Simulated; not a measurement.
```json
{"subject": "Quasiparticle gap of Ga2Se3 (alpha (ferroelectric) quintuple layer)", "lattice_ang": [[3.8424, 0.0, 0.0], [-1.9212, 3.3276, 0.0], [0.0, 0.0, 35.9]], "atoms": [["Se", 1.0, 1.0, 0.5884], ["Ga", 0.3333, 0.6667, 0.5566], ["Se", 0.3333, 0.6667, 0.4908], ["Ga", 0.6667, 0.3333, 0.4462], ["Se", 1.0, 1.0, 0.4116]], "method": "G0W0 on HSE06, plane waves, PAW; PAW set soft_1 (and 1 further level or step)", "program": "unnamed code", "settings_of_one_run": "cutoff 420 eV, 6×6×1 k-mesh, PAW set soft 1, empty bands 253, screening cutoff 39 eV, screening contour deformation, QP bands (v2, c2)", "cost": "2 runs, 13 min in all on 4 threads of Arm Neoverse V1, shared host (the runs of this entry)", "notes": "In doubt: masses and optical values from hybrid runs of this build are listed as unsure (in some of the runs), which bears on the screening that GW takes from such a start. Values taken over the cell’s volume include its vacuum. The program’s warnings: metallic iterate. The structure was relaxed with PBE. Limits: coarse mesh for a sheet; no spin-orbit coupling. For the G0W0 step: the program’s warnings for this run: metallic iterate.", "results": {"hse06_gap_over_mesh_and_listed_points": "1.792 eV, from k = (0.150, 0.000, 0.000) to k = Γ", "g0w0_hse06_gap_over_5_of_7_irreducible_mesh_points": "2.396 eV, from k = (0.000, 0.167, 0.000) to k = Γ", "gw_settings": "6×6×1 mesh, 253 empty bands, screening to 39 eV, PAW set soft_1 files", "known_limits": "finite bands, screening cutoff and k mesh; no spin-orbit coupling in G0W0; d shells not analysed; screening cutoff under 40 eV"}}
```

[Paths, hosts, dates, memory and timing lines, banners, echoed tables and standing remarks are left out of the program output.]

[Logs are printed without paths, hosts, clocks, repeated set-up lines and the standing remarks that a program may print on its own settings, such as how far it seeks lower states.]

[Runs of the session that timed out or met a known fault of the program may be left out.]

[Cells called generated may have been cut or substituted from an entry of the Crystallography Open Database or the Materials Project.]

[Hosts, paths, dates, database ids (printed as entryN), source tags and the programs' standing remarks are cut or masked in the printed files.]
